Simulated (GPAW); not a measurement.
Entries from a set of simulations; values are calculated unless marked as measured.

```xyz
3
Lattice="4.846 0.000 0.000 -2.423 4.197 0.000 0.000 0.000 17.579" Properties=species:S:1:pos:R:3 subject="Screening of a field by 1T-SrI2 monolayer" method="GPAW, PAW setups; slab in vacuum (and 2 further levels or steps)" program="GPAW 26.7.0" settings_of_one_run="mode pw, cutoff 400 eV, PBE, k mesh (9, 9), fermi-dirac smearing, smearing width 0.05 eV, nbands 160, dipole on, probe 4.8 Å, vac 7 Å" cost="9 runs, 24 min in all on 1 thread of Intel Xeon Platinum 8259CL at 2.50GHz (Skylake/Cascade Lake), shared host (the runs of this entry)" notes="The layer’s cell and atoms come from the relaxation; spin-orbit coupling and temperature are left out." work_function_both_faces_fermi_level_placed_in_the_gap_by_the_smearing="4.48 eV" ionisation_energy_from_the_upper_face_highest_filled_level_on_the_mesh="6.91 eV" electron_affinity_from_the_upper_face_lowest_empty_kohn_sham_level_on_the_mesh="2.52 eV" dipole_along_the_normal="6.1e-4 e Å" induced_dipole_per_field="0.553 e Å per V/Å" out_of_plane_polarisability_per_area_alpha_eps_0_a="4.92 Å"
I     2.423    1.399    7.000
Sr    0.000    0.000    8.789
I     0.000    2.798   10.579
```

[Logs are printed without paths, hosts, clocks, repeated set-up lines and the standing remarks that a program may print on its own settings, such as how far it seeks lower states.]

[Hosts, paths, dates, database ids (printed as entryN), source tags and the programs' standing remarks are cut or masked in the printed files.]
